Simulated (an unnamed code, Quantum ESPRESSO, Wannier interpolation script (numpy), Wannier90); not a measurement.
# Do two codes agree on the Hall response of free-standing triangular Nb monolayer, spacing 2.904 A?, part 2 of 2

Aim: run one cell of free-standing triangular Nb monolayer, spacing 2.904 A through two programs and see how far the Hall conductivities agree.

unnamed code, and Quantum ESPRESSO with Wannier90; PBE, plane waves, spinors with spin–orbit coupling; Wannier interpolation.

So far. Step 4 (Sums over the zone): On the meshes from coarse to fine the spin Hall component z:xy at 200 K reads -0.412, -0.407 and -0.408 (hbar/e) e²/h. The last step changes it by under 1 %, so at the Fermi energy the sum has settled for this model. Step 5 (SCF on spinors, Quantum ESPRESSO): The moments are lost.

## 9. Interpolation on dense meshes

Level of this step: Wannier interpolation of PBE plane-wave DFT on spinors with spin-orbit coupling, PseudoDojo norm-conserving fully relativistic potentials; rigid bands, intrinsic parts; majority spin along the axis (Wannier interpolation script (numpy)).

The same sums are made on Wannier90's model.

A script takes Wannier90's subspace and gauge as they are, with no iterations of its own, and reads the exact spin matrices. Pairs of states closer than 0.02 eV are damped in the spin and orbital sums (the key broadening serves the optics alone). Meshes are rounded to multiples of the Wannier mesh, and the results are averaged over the point group, which imposes its zeros and equalities. The cell holds 14.0 Å along the normal, vacuum included. Logs give S/cm of that cell; tables and results give the sheet's conductance, and components with a current or field along the normal have no meaning. The axis is that of the majority spin, which the programs print as a positive magnetization.

File berry.in:

```
seed = w
model = wannier90
reduce_mesh = true
fermi_energy = -0.41720
temperature = 200
threads = 2
electrons = 5
meshes = 65 65 1  140 140 1  210 210 1
outer_window = -5.0 28.91
frozen_window = -5.0 2.58
broadening = 0.05
```

The run is started by

```sh
python berry.py berry.in
```

The log of the run:

```text
Wannier interpolation of Berry-phase quantities

 bands 81, functions 18, k-points 25 (5 5 1), neighbours 8
 states in the outer window: 76 to 80; frozen: 10 to 12
 subspace: Omega_I = 20.7631 A^2 [...]; least singular value of the projections 5.24e-02; [...]; share on the trial orbitals 0.9749
 total spread 34.9490 A^2
   n      centre (A)                     spread (A^2)
   1    0.0000    0.0000    7.0000     2.6286
   2    0.0000    0.0000    7.0000     2.6286
   3    0.0000    0.0000    7.0000     2.7976
   4    0.0000    0.0000    7.0000     2.7976
   5    0.0000    0.0000    7.0000     2.9704
   6    0.0000    0.0000    7.0000     2.9705
[...]
sums are averaged over 48 operations of the point group (24 with time reversal)
 Fermi level of the model for 5 electrons at 200 K: -0.5009 eV (-84 meV from the typed one)
 model ready after 1 s

 anomalous Hall conductivity at the Fermi level (S/cm)
   mesh            T = 0: yz          zx          xy    |  T: yz          zx          xy       seconds   points summed
   65   65    1          0.0         0.0         0.0  |         0.0         0.0         0.0       1.0      4225
  140  140    1          0.0         0.0         0.0  |         0.0         0.0         0.0       0.5      2000
  210  210    1          0.0         0.0         0.0  |         0.0         0.0         0.0       1.0      4225
 mesh 65 65 1: spin Hall z:xy x:yz y:zx    -134.6      -1.6      -5.1; orbital    1150.1    -613.4     529.1; Nernst   0.000   0.000   0.000
 mesh 140 140 1: spin Hall z:xy x:yz y:zx    -135.0      -1.6      -5.1; orbital    1149.4    -614.1     527.2; Nernst   0.000   0.000   0.000
 mesh 210 210 1: spin Hall z:xy x:yz y:zx    -134.8      -1.6      -5.1; orbital    1149.7    -613.6     527.9; Nernst   0.000   0.000   0.000
 largest part removed by the averaging on the shifted mesh 65 65 1 (noise of model and mesh): ahc 0, shc 0, ohc 3

 at the Fermi level, T = 200 K: states below 5.000, density of states 2.062 /eV a cell
[...]
plasma energies xx yy zz (eV):    4.797    4.797    0.000
[...]
spin Hall conductivity ((hbar/e) S/cm); rows current, columns field
   x         0.0        0.0        0.0
             0.0        0.0       -1.6
             0.0        5.1        0.0
   y         0.0        0.0        1.6
             0.0        0.0        0.0
            -5.1        0.0        0.0
   z         0.0     -134.8        0.0
           134.8        0.0        0.0
             0.0        0.0        0.0
 orbital (atom-centred) Hall conductivity ((hbar/e) S/cm); rows current, columns field
   x         0.0        0.0        0.0
             0.0        0.0     -613.6
             0.0     -527.9        0.0
   y         0.0        0.0      613.6
             0.0        0.0        0.0
           527.9        0.0        0.0
   z         0.0     1149.7        0.0
         -1149.7        0.0        0.0
             0.0        0.0        0.0
[...]
done after 3 s
```

It took 3.7 s on 2 threads of Arm Neoverse V2, shared host; peak memory 0.16 GiB; 6.4 s of CPU time.

Counting electrons on the dense mesh moves the Fermi energy by -84 meV from the typed one; the mesh and smearing of the self-consistent run and the miss of the model all enter. All sums of the script use the moved value.

The model follows the run's bands within 1.5 eV of the Fermi energy to 24 meV r.m.s. and 104 meV at worst, inside the 50 and 400 meV that were set as limits.

On the meshes from coarse to fine the spin Hall component z:xy at 200 K reads -0.486, -0.488 and -0.487 (hbar/e) e²/h. The last step changes it by under 1 %, so at the Fermi energy the sum has settled for this model.

## 10. The two chains compared

Potentials: norm-conserving in the unnamed code, norm-conserving in Quantum ESPRESSO (the same PseudoDojo files). Cutoffs 890 and 952.4 eV, self-consistent meshes 8×8×1 and 10×10×1, smearing 0.05 and 0.136 eV.

```
                                              quantity  unnamed  Quantum ESPRESSO
                spin Hall conductivity ((hbar/e) e²/h)   -0.408            -0.487
miss along the path near the Fermi energy, r.m.s. (eV)  0.02699            0.0245
```

The runs together. Table of spin Hall conductivity by shift of the Fermi energy, zero at the neutral filling; values in (hbar/e) e²/h:

```csv
shift of the Fermi energy (eV),unnamed code,Quantum ESPRESSO
-1.50,0.054,0.068
-1.40,0.073,0.092
-1.35,0.089,0.114
-1.25,0.164,0.241
-1.20,0.315,0.593
-1.10,1.62,0.935
-1.00,0.732,0.649
-0.95,0.731,0.677
-0.85,0.555,0.513
-0.75,0.5,0.526
-0.70,0.394,0.531
-0.60,0.144,0.328
-0.55,0.054,0.177
-0.45,-0.229,-0.177
-0.35,-1.38,-1.66
-0.30,-0.57,-0.808
-0.20,-0.872,-1.04
-0.10,-0.738,-0.571
-0.05,-0.501,-0.501
0.00,-0.408,-0.487
0.05,-0.378,-0.527
0.10,-0.392,-0.595
0.20,-0.529,-0.577
0.30,-0.56,-0.605
0.35,-0.642,-0.717
0.45,-1.04,-1.09
0.55,-1.04,-1.03
0.60,-0.879,-0.795
0.70,-0.439,-0.413
0.75,-0.336,-0.323
0.85,-0.206,-0.204
0.95,-0.106,-0.111
1.00,-0.049,-0.061
1.10,0.192,0.109
1.20,0.656,0.514
1.25,0.918,0.717
1.35,0.943,1.02
1.40,0.562,0.863
1.50,-0.271,0.175
```

## 11. A check by hand

The log gives -134.8 (ħ/e) × S/cm for a cell 14.00 Å high. A sheet's conductance is that value times the height: -134.8 S/cm × 14.00×10⁻⁸ cm = -1.887×10⁻⁵ S. One quantum is e²/h = 3.874×10⁻⁵ S, so the sheet carries -0.487 (ħ/e) × e²/h, whatever the vacuum.

## 12. Results

- spin Hall conductivity, the unnamed code: -0.408 (hbar/e) e²/h
- spin Hall conductivity, Quantum ESPRESSO: -0.487 (hbar/e) e²/h

In words: The spin Hall conductivities, -0.408 and -0.487, differ by 16 % of the larger, more than the last mesh step of either sum. The cause can lie in the models or in the self-consistent states themselves; these runs don't tell which. Over the scan the two curves (z:xy) lie furthest apart at a shift of -1.15 eV (1.04 against 1.72), which is 40 % of the larger curve's peak. Both models are summed by one script on like meshes, so this tests the states and the Wannier functions, not the sum. The spin operators differ too: projected for the unnamed code, exact for Quantum ESPRESSO. The orbital Hall values in the logs, 3.85 and 4.16, use the same shells but different trial orbitals. Only the intrinsic part is computed; wherever there are carriers, scattering adds side-jump and skew parts of either sign. The typed moments were lost or fell under 0.15 μB, so the values are those of a state taken as non-magnetic. The atoms were not relaxed.

[Logs and program files are shortened in this print: banners, set-up blocks, solver, clock and traceback lines can be left out without a mark of their own.]

[Logs are printed without paths, hosts, clocks, repeated set-up lines and the standing remarks that a program may print on its own settings, such as how far it seeks lower states.]

[Hosts, paths, dates, database ids (printed as entryN), source tags and the programs' standing remarks are cut or masked in the printed files.]

[Where a cell is said to come from a database of computed structures, the database is the Materials Project.]

[Lattice constants of own cells that a recipe calls measured were typed without a cited source.]

[This study's Quantum ESPRESSO runs used version 7.5.]
